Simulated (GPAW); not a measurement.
Te2Mo (2H monolayer), treated twice.

The cell holds 3 atoms: 1 Mo and 2 Te. Its edges and angles: a = 3.455 Å, b = 3.455 Å, c = 14.900 Å, α = 90.0°, β = 90.0°, γ = 120.0°. Vacuum lies along c.

```xyz
3
Lattice="3.4554 0.0000 0.0000 -1.7277 2.9924 0.0000 0.0000 0.0000 14.9000" Properties=species:S:1:pos:R:3
Mo    0.0000    1.9950    7.4500
Te    1.7277    0.9975    9.2417
Te    1.7277    0.9975    5.6583
```

The structure was relaxed with LDA. The runs that relaxed it are not among those shown. Spin-orbit coupling is left out unless a run names it.

The first (GPAW, one-shot HSE06 on LDA, PAW, 9×9×1 mesh, static) moved the gap on the mesh from 1.25 eV to 1.74 eV.

Question: What gap does the second give (GPAW, G0W0 on LDA, extrapolated in the cutoff, PAW, 9×9×1 mesh, screening to 80 eV, full frequency, Hilbert transform)?

1.97 eV, that is +0.23 eV from the first. The hybrid holds a fixed share of exchange, while G0W0 computes the screening of this system.

These stock PAW sets were not made for GW; the filled d or f shell of Te lies in the frozen core, which bears on start and correction.

In the G0W0, extrapolated in the cutoff run levels were corrected at 2 k points alone, so a gap called «on the mesh» is the least over those, and an edge elsewhere would be missed.

Measured cost of this study's runs, whether or not they are used above (GPAW, Te2Mo, 3 atoms, cutoff 450 eV), all on 4 MPI ranks of Arm Neoverse V1, shared host:

| run | level | k-mesh | bands | screening cutoff | frequencies | wall time |
| --- | --- | --- | --- | --- | --- | --- |
| SCF | LDA | 12×12×1 | – | – | – | 10 s |
| states at fixed density | LDA | 9×9×1 | 260 | – | – | 1.8 min |
| hybrid levels | HSE06 on LDA | 9×9×1 | – | – | – | 5 s |
| G0W0 | LDA | 9×9×1 | – | 80 eV | full frequency | 10 min |

Each time is that of one step. Some steps read the files of earlier runs, which need not all be listed here.

[Paths, hosts, dates, memory and timing lines, banners, echoed tables and standing remarks are left out of the program output.]

[Logs are printed without paths, hosts, clocks, repeated set-up lines and the standing remarks that a program may print on its own settings, such as how far it seeks lower states.]

[Runs of the session that timed out or met a known fault of the program may be left out.]

[Hosts, paths, dates, database ids (printed as entryN), source tags and the programs' standing remarks are cut or masked in the printed files.]
